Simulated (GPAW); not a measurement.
## TiPd3 (Pm-3m): the Pd L₃ absorption edge

What does one-electron theory with a core hole give for the Pd L₃ edge of TiPd3 (Pm-3m)?

Method: X-ray absorption from dipole matrix elements to empty bands, plane-wave PAW LDA, in GPAW 26.7.0.

## (1) The starting structure

Symmetry: Pm-3m, No. 221, cubic system. The conventional cell has a = 3.820 Å, b = 3.820 Å, c = 3.820 Å, α = 90.00°, β = 90.00°, γ = 90.00°. Pd has 8 Pd at 2.70 Å and 4 Ti at 2.70 Å nearest. Nearest to Ti lie 12 Pd at 2.70 Å. Farther neighbours are not listed.

Coordinates:

```xyz
4
Lattice="3.8200 0.0000 0.0000 0.0000 3.8200 0.0000 0.0000 0.0000 3.8200" Properties=species:S:1:pos:R:3 pbc="T T T"
Pd    1.9100    1.9100    0.0000
Pd    1.9100    0.0000    1.9100
Pd    0.0000    1.9100    1.9100
Ti    0.0000    0.0000    0.0000
```

## (2) Ground state of the crystal

A plain self-consistent run shows whether there is a gap, which decides the set-up of the core-hole run.

The input, scf.py:

```python
import numpy as np
from ase import Atoms
from ase.parallel import parprint, paropen
from gpaw import GPAW, PW, FermiDirac, Mixer, MixerDif, setup_paths
from gpaw.test import gen
setup_paths.insert(0, '.')
gen('Pd', name='nch2p', xcname='LDA', corehole=(2, 1, 0), write_xml=True)
from gpaw.mpi import world
world.barrier()

atoms = Atoms('Pd3Ti',
    cell=[[3.82, 0, 0],
     [0, 3.82, 0],
     [0, 0, 3.82]],
    scaled_positions=[[0.5, 0.5, 0],
     [0.5, 0, 0.5],
     [0, 0.5, 0.5],
     [0, 0, 0]],
    pbc=True)
atoms.calc = calc = GPAW(legacy_gpaw=True, mode=PW(430), xc='LDA', setups={0: 'nch2p'},
    kpts={'size': (7, 7, 7), 'gamma': True}, occupations=FermiDirac(0.05),
    charge=0, mixer=Mixer(0.1, 5, 50), maxiter=150,
    convergence={'density': 0.0001}, txt='scf.txt')
energy = atoms.get_potential_energy() + calc.get_reference_energy()
ef = calc.get_fermi_level()
out = dict(energy=energy, fermi=ef, forces=atoms.get_forces().tolist())
parprint(f'all-electron energy {energy:.4f} eV, Fermi level {ef:.4f} eV')
ev = np.array([[calc.get_eigenvalues(k, s) for k in range(len(calc.get_ibz_k_points()))] for s in range(calc.get_number_of_spins())])
out['homo'], out['lumo'], out['counts'] = ev[ev < ef].max(), ev[ev > ef].min(), sorted(set((ev < ef).sum((0, 2)).tolist()))
out['filled'] = (ev[:, 0] < ef).sum(1).tolist()
import json
with paropen('out.json', 'w') as f:
    json.dump(out, f)
```

On the command line:

```console
> OMP_NUM_THREADS=1 mpirun -n 4 gpaw python scf.py
```

Numbers of over 12 decimals in the logs are rounded to 6 here.

The log of the run:

```text
Input parameters:
  convergence: {density: 0.0001}
  kpts: {gamma: True,
         size: (7, 7, 7)}
  maxiter: 150
  mixer: {backend: pulay,
          beta: 0.1,
          method: separate,
          nmaxold: 5,
          weight: 50}
  mode: {ecut: 430.0,
         name: pw}
  occupations: {fixmagmom: False,
                name: fermi-dirac,
                width: 0.05}
  setups: {0: nch2p}

Initialize ...

[... PAW data sets ...]

Reference energy: -434468.183352  # eV

Spin-paired calculation

[... convergence settings ...]
Symmetries present (total): 16
  [... symmetry matrices ...]

343 k-points: 7 x 7 x 7 Monkhorst-Pack grid
40 k-points in the irreducible part of the Brillouin zone
       k-points in crystal coordinates                weights
   0:     0.00000000    0.00000000    0.00000000          1/343
   1:     0.00000000    0.00000000    0.14285714          2/343
   2:     0.00000000    0.00000000    0.28571429          2/343
   3:     0.00000000    0.00000000    0.42857143          2/343
   4:     0.14285714    0.00000000    0.00000000          4/343
   5:     0.14285714    0.00000000    0.14285714          8/343
   6:     0.14285714    0.00000000    0.28571429          8/343
   7:     0.14285714    0.00000000    0.42857143          8/343
   8:     0.14285714    0.14285714    0.00000000          4/343
   9:     0.14285714    0.14285714    0.14285714          8/343
          ...
  39:     0.42857143    0.42857143    0.42857143          8/343

Wave functions: Plane wave expansion
  Cutoff energy: 430.000 eV
  Number of coefficients (min, max): 1106, 1145
  Pulay-stress correction: 0.000000 eV/Ang^3 (de/decut=0.000000)
  Using FFTW library
  Wavefunction extrapolation:
    Improved wavefunction reuse through dual PAW basis

Occupation numbers: Fermi-Dirac:
  width: 0.0500  # eV

Eigensolver
   Davidson(niter=2)

Densities:
  Coarse grid: 20*20*20 grid
  Fine grid: 40*40*40 grid
  Total Charge: 0.000000

Density mixing:
  Method: separate
  Backend: pulay
  Linear mixing parameter: 0.1
  old densities: 5
  Width of damping distribution: 1.1
  Damping of long wavelength oscillations: 50

[... Hamiltonian set-up ...]
Number of atoms: 4
Number of atomic orbitals: 49
Number of bands in calculation: 40
Number of valence electrons: 60
Bands to converge: occupied

... initialized

Initializing position-dependent things.

Density initialized from atomic densities
Creating initial wave functions:
  40 bands from LCAO basis set

Positions:
   0 Pd     1.910000    1.910000    0.000000    ( 0.0000,  0.0000,  0.0000)
   1 Pd     1.910000    0.000000    1.910000    ( 0.0000,  0.0000,  0.0000)
   2 Pd     0.000000    1.910000    1.910000    ( 0.0000,  0.0000,  0.0000)
   3 Ti     0.000000    0.000000    0.000000    ( 0.0000,  0.0000,  0.0000)

Unit cell:
           periodic     x           y           z      points  spacing
  1. axis:    yes    3.820000    0.000000    0.000000    20     0.1910
  2. axis:    yes    0.000000    3.820000    0.000000    20     0.1910
  3. axis:    yes    0.000000    0.000000    3.820000    20     0.1910

  Lengths:   3.820000   3.820000   3.820000
  Angles:   90.000000  90.000000  90.000000

Effective grid spacing dv^(1/3) = 0.1910

iter:   1   -36.694110
iter:   2   -29.231397   -0.65  -1.00
iter:   3   -27.107036   -1.52  -1.34
iter:   4   -27.616133   -0.66  -1.47
iter:   5   -26.733350   -1.33  -1.42
iter:   6   -26.694373   -2.97  -1.85
iter:   7   -25.880828   -2.15  -1.85
iter:   8   -25.871640   -3.24  -2.31
iter:   9   -25.845630   -3.63  -2.42
iter:  10   -25.830885   -3.48  -2.61
iter:  11   -25.829068c  -3.79  -2.97
iter:  12   -25.829052c  -5.19  -3.74
iter:  13   -25.829049c  -5.58  -3.78
iter:  14   -25.829050c  -5.66  -3.86
iter:  15   -25.829040c  -5.89  -3.89
iter:  16   -25.829040c  -6.92  -4.51c
iter:  17   -25.829039c  -6.88  -4.60c
iter:  18   -25.829039c  -7.27  -4.90c
iter:  19   -25.829039c  -7.86c -5.40c

Converged after 19 iterations.

Dipole moment: (-0.000000, -0.000000, -0.000000) |e|*Ang

Energy contributions relative to reference atoms: (reference = -434468.183352)

Kinetic:         +3.896153
Potential:      -17.170789
External:        +0.000000
XC:             -12.159229
Entropy (-ST):   -0.011455
Local:           -0.389446
SIC:             +0.000000
--------------------------
Free energy:    -25.834767
Extrapolated:   -25.829039

Showing only first 2 kpts
 Kpt  Band  Eigenvalues  Occupancy
  0    28     10.68205    1.99999
  0    29     12.48878    0.00000
  0    30     12.48878    0.00000
  0    31     13.19154    0.00000

  1    28     10.68293    1.99999
  1    29     12.05515    0.00000
  1    30     12.36274    0.00000
  1    31     12.43572    0.00000

Fermi level: 11.29198

No gap
No difference between direct/indirect transitions

Forces in eV/Ang:
  0 Pd   -0.00000   -0.00000    0.00000
  1 Pd    0.00000    0.00000    0.00000
  2 Pd    0.00000    0.00000    0.00000
  3 Ti    0.00000    0.00000    0.00000
Scalar-relativistic atomic LDA calculation for Pd (Palladium, Z=46)
Core hole in 2p state (2p occupation: 6.0)
600 radial gridpoints.
|------------------------------------------------|
|------------------------------------------------|
[... the atom generator's iteration count ...]

Energy contributions:
-------------------------
Kinetic:    +5219.350603
XC:          -139.064266
Potential: -10118.547820
-------------------------
Total:      -5038.261483

state      eigenvalue         ekin         rmax
-----------------------------------------------
1s^2.0 :  -885.714847  1123.525566        0.021
2s^2.0 :  -129.403722   230.760054        0.117
2p^6.0 :  -116.220102   221.001669        0.093
3s^2.0 :   -23.311760    63.446738        0.342
3p^6.0 :   -18.958065    58.968997        0.335
3d^10.0:   -11.979024    53.022437        0.282
4s^2.0 :    -3.135499    15.783336        0.850
4p^6.0 :    -1.887839    12.966057        0.909
4d^10.0:    -0.158303     6.447451        1.100
5p^0.0 :    -0.013094     0.359513        4.109
5s^0.0 :    -0.132445     1.206553        2.657
-----------------------------------------------
(units: Bohr and Hartree)

Generating PAW setup
Kinetic energy of the core from tauc = 5197.126256092365
Cutoffs:
rc(s)=2.320
rc(p)=2.570
rc(d)=2.320
rc(vbar)=2.300
rc(comp)=2.250
rc(nct)=2.570

Kinetic energy of the core states: 5077.079754
Charge: 0.0
Core electrons: 30.0
Valence electrons: 16.0
Pseudo-core charge: 0.075350
Shape function alpha=1.975
Pseudo-electron charge 5.689187
state    eigenvalue         norm
--------------------------------
5s(0) :    -0.132445     1.011511
*s    :     0.867555
4p(6) :    -1.887839     0.106328
5p(0) :    -0.013094     0.999271
4d(10):    -0.158303     0.497587
*d    :     0.841697
--------------------------------

Diagonalizing with gridspacing h=0.050

state   all-electron     PAW
-------------------------------
5s:      -0.132445    -0.132631
4p:      -1.887839    -1.888259
4d:      -0.158303    -0.159049
*f:                    0.072864
-------------------------------
all-electron energy -434494.0124 eV, Fermi level 11.2920 eV
```

Wall time 14 s (4 MPI ranks of Arm Neoverse V2, shared host); peak memory 0.2 GiB; 55 s of CPU time.

The mesh shows no gap, so the system is treated as a metal and the core electron is put at the Fermi level (neutral cell).

## (3) Spectrum without a core hole, Pd atom 1

This cheap baseline ignores the attraction of the hole: it shows the absorber's empty states as they are in the ground state. The data set with a hole of occupation 0 only carries the core orbital.

The absorber has 1 Ti at 2.70 Å, 2 Pd at 2.70 Å, 2 Ti at 2.70 Å, 4 Pd at 2.70 Å, 1 Ti at 2.70 Å and 2 Pd at 2.70 Å (cuboctahedral, site symmetry 4/mmm).

The input, xas.py:

```python
import numpy as np
from ase import Atoms
from ase.parallel import parprint, paropen
from gpaw import GPAW, PW, FermiDirac, Mixer, MixerDif, setup_paths
from gpaw.test import gen
setup_paths.insert(0, '.')
gen('Pd', name='nch2p', xcname='LDA', corehole=(2, 1, 0), write_xml=True)
from gpaw.mpi import world
world.barrier()

atoms = Atoms('Pd3Ti',
    cell=[[3.82, 0, 0],
     [0, 3.82, 0],
     [0, 0, 3.82]],
    scaled_positions=[[0.5, 0.5, 0],
     [0.5, 0, 0.5],
     [0, 0.5, 0.5],
     [0, 0, 0]],
    pbc=True)
atoms.calc = calc = GPAW(legacy_gpaw=True, mode=PW(430), xc='LDA', setups={0: 'nch2p'},
    kpts={'size': (9, 9, 9), 'gamma': True}, occupations=FermiDirac(0.1),
    charge=0, mixer=Mixer(0.1, 5, 50), maxiter=150,
    convergence={'density': 0.0001}, txt='scf.txt')
energy = atoms.get_potential_energy() + calc.get_reference_energy()
ef = calc.get_fermi_level()
out = dict(energy=energy, fermi=ef, forces=atoms.get_forces().tolist())
parprint(f'all-electron energy {energy:.4f} eV, Fermi level {ef:.4f} eV')
ev = np.array([[calc.get_eigenvalues(k, s) for k in range(len(calc.get_ibz_k_points()))] for s in range(calc.get_number_of_spins())])
out['homo'], out['lumo'], out['counts'] = ev[ev < ef].max(), ev[ev > ef].min(), sorted(set((ev < ef).sum((0, 2)).tolist()))
out['filled'] = (ev[:, 0] < ef).sum(1).tolist()

from ase.units import Ha
from gpaw.xas import dipole_matrix_elements
nb = int(calc.get_number_of_electrons() / 2) + 56
top = nb
nscf = calc.fixed_density(kpts={'size': (6, 6, 6), 'gamma': True},
    convergence={'eigenstates': 1.0}, txt='nscf.txt')
nscf.diagonalize_full_hamiltonian(nbands=nb)
cell = atoms.cell.array
ops = [cell.T @ U.T @ np.linalg.inv(cell.T) for U in nscf.wfs.kd.symmetry.op_scc]
E = np.arange(-25, 34, 0.1)
fwhm = np.interp(E, [4, 25], [2.25, 3.5])
Y, X, zero, highest = 0, 0, 1e9, 1e9
for spin in range(nscf.get_number_of_spins()):
    wfs = nscf.wfs
    A = dipole_matrix_elements(wfs.setups[0])
    eps = np.zeros((wfs.kd.nibzkpts, nb))
    d = np.zeros((3, A.shape[1], wfs.kd.nibzkpts, nb), complex)
    for kpt in wfs.kpt_u:
        if kpt.s == spin and 0 in kpt.P_ani:
            eps[kpt.k] = kpt.eps_n * Ha
            d[:, :, kpt.k] = (kpt.weight * wfs.nspins / 2) ** 0.5 * np.inner(A, kpt.P_ani[0])
    world.sum(eps)
    world.sum(d)
    T = np.einsum('amkn,bmkn->abkn', d, d.conj()).real
    T = sum(np.einsum('ai,ijkn,bj->abkn', R, T, R) for R in ops) / len(ops)
    empty = eps > ef
    zero, highest = min(zero, eps[empty].min()), min(highest, eps[:, top - 1].min())
    lines = [(eps, T, empty)] if spin == 0 else lines + [(eps, T, empty)]
for eps, T, empty in lines:
    f = np.einsum('aakn->akn', T).reshape(3, -1)
    x = eps.ravel() - zero
    w = np.interp(x, E, fwhm) / 2.35482
    g = np.exp(-0.5 * ((E[:, None] - x) / w) ** 2) / (w * (2 * np.pi) ** 0.5)
    Y = Y + (f * empty.ravel()) @ g.T
    X = X + (f * ~empty.ravel()) @ g.T
out.update(E=E.round(2).tolist(), xas=Y.tolist(), xes=X.tolist(), zero=zero, valid=highest - zero, nk=len(eps), nb=nb)
for i in range(0, len(E), 10):
    parprint(f'{E[i]:7.2f}', *(f'{v:10.3e}' for v in Y[:, i]))
import json
with paropen('out.json', 'w') as f:
    json.dump(out, f)
```

On the command line:

```console
> OMP_NUM_THREADS=1 mpirun -n 4 gpaw python xas.py
```

The log of the run:

```text
Input parameters:
  convergence: {density: 0.0001}
  kpts: {gamma: True,
         size: (9, 9, 9)}
  maxiter: 150
  mixer: {backend: pulay,
          beta: 0.1,
          method: separate,
          nmaxold: 5,
          weight: 50}
  mode: {ecut: 430.0,
         name: pw}
  occupations: {fixmagmom: False,
                name: fermi-dirac,
                width: 0.1}
  setups: {0: nch2p}

Initialize ...

[...]
*d    :     0.841697
--------------------------------

Diagonalizing with gridspacing h=0.050

state   all-electron     PAW
-------------------------------
5s:      -0.132445    -0.132631
4p:      -1.887839    -1.888259
4d:      -0.158303    -0.159049
*f:                    0.072864
-------------------------------
all-electron energy -434494.0102 eV, Fermi level 11.1689 eV
[...]
32.00  3.523e-06  3.523e-06  3.481e-06
  33.00  3.159e-06  3.159e-06  3.115e-06
[key lines of the parts left out:]
Converged after 18 iterations.
Dipole moment: (-0.000000, -0.000000, -0.000000) |e|*Ang
Free energy:    -25.849651
Fermi level: 11.16888
```

Wall time 60 s (4 MPI ranks); peak memory 0.39 GiB.

The Pd L₃ spectrum, Pd atom 1, no core hole (energy from the lowest empty level; intensity scaled to a mean of 1 over the first 20 eV):

| E (eV) | intensity |
| --- | --- |
| -2.0 | 0.05 |
| -1.5 | 0.19 |
| -1.0 | 0.50 |
| -0.5 | 1.08 |
| 0.0 | 1.81 |
| 0.5 | 2.41 |
| 1.0 | 2.60 |
| 1.5 | 2.29 |
| 2.0 | 1.72 |
| 2.5 | 1.20 |
| 3.0 | 0.87 |
| 3.5 | 0.72 |
| 4.0 | 0.66 |
| 4.5 | 0.62 |
| 5.0 | 0.58 |
| 5.5 | 0.54 |
| 6.0 | 0.52 |
| 6.5 | 0.54 |
| 7.0 | 0.59 |
| 7.5 | 0.66 |
| 8.0 | 0.72 |
| 8.5 | 0.76 |
| 9.0 | 0.78 |
| 9.5 | 0.81 |
| 10.0 | 0.86 |
| 10.5 | 0.92 |
| 11.0 | 0.98 |
| 11.5 | 1.04 |
| 12.0 | 1.08 |
| 12.5 | 1.12 |
| 13.0 | 1.15 |
| 13.5 | 1.15 |
| 14.0 | 1.13 |
| 14.5 | 1.11 |
| 15.0 | 1.09 |
| 15.5 | 1.06 |
| 16.0 | 1.02 |
| 16.5 | 0.96 |
| 17.0 | 0.87 |
| 17.5 | 0.78 |
| 18.0 | 0.71 |
| 18.5 | 0.68 |
| 19.0 | 0.68 |
| 19.5 | 0.73 |
| 20.0 | 0.80 |
| 20.5 | 0.86 |
| 21.0 | 0.90 |
| 21.5 | 0.89 |
| 22.0 | 0.84 |
| 22.5 | 0.77 |
| 23.0 | 0.68 |
| 23.5 | 0.62 |
| 24.0 | 0.60 |
| 24.5 | 0.64 |
| 25.0 | 0.71 |
| 25.5 | 0.82 |
| 26.0 | 0.93 |
| 26.5 | 1.03 |
| 27.0 | 1.10 |
| 27.5 | 1.14 |
| 28.0 | 1.14 |
| 28.5 | 1.12 |
| 29.0 | 1.08 |
| 29.5 | 1.01 |
| 30.0 | 0.92 |
| 30.5 | 0.83 |
| 31.0 | 0.74 |
| 31.5 | 0.66 |
| 32.0 | 0.60 |

Main maxima below 30 eV (height): 1.0 eV (2.60), 13.4 eV (1.15), 21.2 eV (0.90) and 27.8 eV (1.15). At an L edge the dipole rule selects empty d (and weakly s) states on the absorber, and the strong line at the onset measures the empty part of its d band.

The same matrix elements for filled bands give the Pd L₃ emission of Pd atom 1 (ground-state approximation; energy from the lowest empty level, largest value 1):

| E (eV) | emission |
| --- | --- |
| -24.00 | 0.00 |
| -23.25 | 0.00 |
| -22.50 | 0.00 |
| -21.75 | 0.00 |
| -21.00 | 0.00 |
| -20.25 | 0.00 |
| -19.50 | 0.00 |
| -18.75 | 0.00 |
| -18.00 | 0.00 |
| -17.25 | 0.00 |
| -16.50 | 0.00 |
| -15.75 | 0.00 |
| -15.00 | 0.00 |
| -14.25 | 0.00 |
| -13.50 | 0.00 |
| -12.75 | 0.00 |
| -12.00 | 0.00 |
| -11.25 | 0.00 |
| -10.50 | 0.00 |
| -9.75 | 0.00 |
| -9.00 | 0.00 |
| -8.25 | 0.01 |
| -7.50 | 0.07 |
| -6.75 | 0.23 |
| -6.00 | 0.48 |
| -5.25 | 0.71 |
| -4.50 | 0.86 |
| -3.75 | 0.96 |
| -3.00 | 0.99 |
| -2.25 | 0.87 |
| -1.50 | 0.63 |
| -0.75 | 0.37 |
| 0.00 | 0.16 |
| 0.75 | 0.05 |
| 1.50 | 0.01 |
| 2.25 | 0.00 |
| 3.00 | 0.00 |

Emission maxima: -3.2 eV (1.00).

## (4) Reference energy of the supercell

The photon energy needs a difference of total energies, so the cell and mesh of the coming hole run are first run without a hole.

Edit scf.py of step 2 so:

```diff
@@ -10,13 +10,25 @@
 
-atoms = Atoms('Pd3Ti',
-    cell=[[3.82, 0, 0],
-     [0, 3.82, 0],
-     [0, 0, 3.82]],
-    scaled_positions=[[0.5, 0.5, 0],
+atoms = Atoms('Pd12Ti4',
+    cell=[[3.82, 3.82, 3.82],
+     [-3.82, 3.82, -3.82],
+     [-3.82, -3.82, 3.82]],
+    scaled_positions=[[0.25, 0, 0.75],
+     [0.25, 0.5, 0.25],
+     [0.75, 0, 0.25],
+     [0.75, 0.5, 0.75],
+     [0.25, 0.75, 0],
+     [0.25, 0.25, 0.5],
+     [0.75, 0.75, 0.5],
+     [0.75, 0.25, 0],
+     [0.5, 0.25, 0.25],
+     [0.5, 0.75, 0.75],
+     [0, 0.25, 0.75],
+     [0, 0.75, 0.25],
+     [0, 0, 0],
+     [0, 0.5, 0.5],
      [0.5, 0, 0.5],
-     [0, 0.5, 0.5],
-     [0, 0, 0]],
+     [0.5, 0.5, 0]],
     pbc=True)
 atoms.calc = calc = GPAW(legacy_gpaw=True, mode=PW(430), xc='LDA', setups={0: 'nch2p'},
-    kpts={'size': (7, 7, 7), 'gamma': True}, occupations=FermiDirac(0.05),
+    kpts={'size': (4, 4, 4), 'gamma': True}, occupations=FermiDirac(0.1),
     charge=0, mixer=Mixer(0.1, 5, 50), maxiter=150,
```

On the command line:

```console
> OMP_NUM_THREADS=1 mpirun -n 4 gpaw python scf.py
```

The log of the run:

```text
Input parameters:
  convergence: {density: 0.0001}
  kpts: {gamma: True,
         size: (4, 4, 4)}
  maxiter: 150
  mixer: {backend: pulay,
          beta: 0.1,
          method: separate,
          nmaxold: 5,
          weight: 50}
  mode: {ecut: 430.0,
         name: pw}
  occupations: {fixmagmom: False,
                name: fermi-dirac,
                width: 0.1}
  setups: {0: nch2p}

Initialize ...

[...]
*s    :     0.867555
4p(6) :    -1.887839     0.106328
5p(0) :    -0.013094     0.999271
4d(10):    -0.158303     0.497587
*d    :     0.841697
--------------------------------

Diagonalizing with gridspacing h=0.050

state   all-electron     PAW
-------------------------------
5s:      -0.132445    -0.132631
4p:      -1.887839    -1.888259
4d:      -0.158303    -0.159049
*f:                    0.072864
-------------------------------
all-electron energy -1737976.0704 eV, Fermi level 11.1732 eV
[key lines of the parts left out:]
Converged after 19 iterations.
Dipole moment: (0.000003, 0.000003, 0.000000) |e|*Ang
Free energy:   -103.421714
Fermi level: 11.17318
```

Run time: 2.5 min. Hardware: 4 MPI ranks; peak memory 0.43 GiB.

Reference energy: -1737976.070 eV with the cores included.

[end of part 1 of 3]

[Banner, clock and machine lines of the logs are left out without a mark of their own.]

[Logs are printed without paths, hosts, clocks, repeated set-up lines and the standing remarks that a program may print on its own settings, such as how far it seeks lower states.]

[Hosts, paths, dates, database ids (printed as entryN), source tags and the programs' standing remarks are cut or masked in the printed files.]

[Lists of maxima count a maximum above −3 eV only where it reaches 4 % of the highest in the window and stands out from its surroundings by 2 % of it (1.5 % where it reaches 55 %); shoulders and weaker maxima are passed over, and of the rest the first, up to two pre-edge ones and the few strongest are named.]
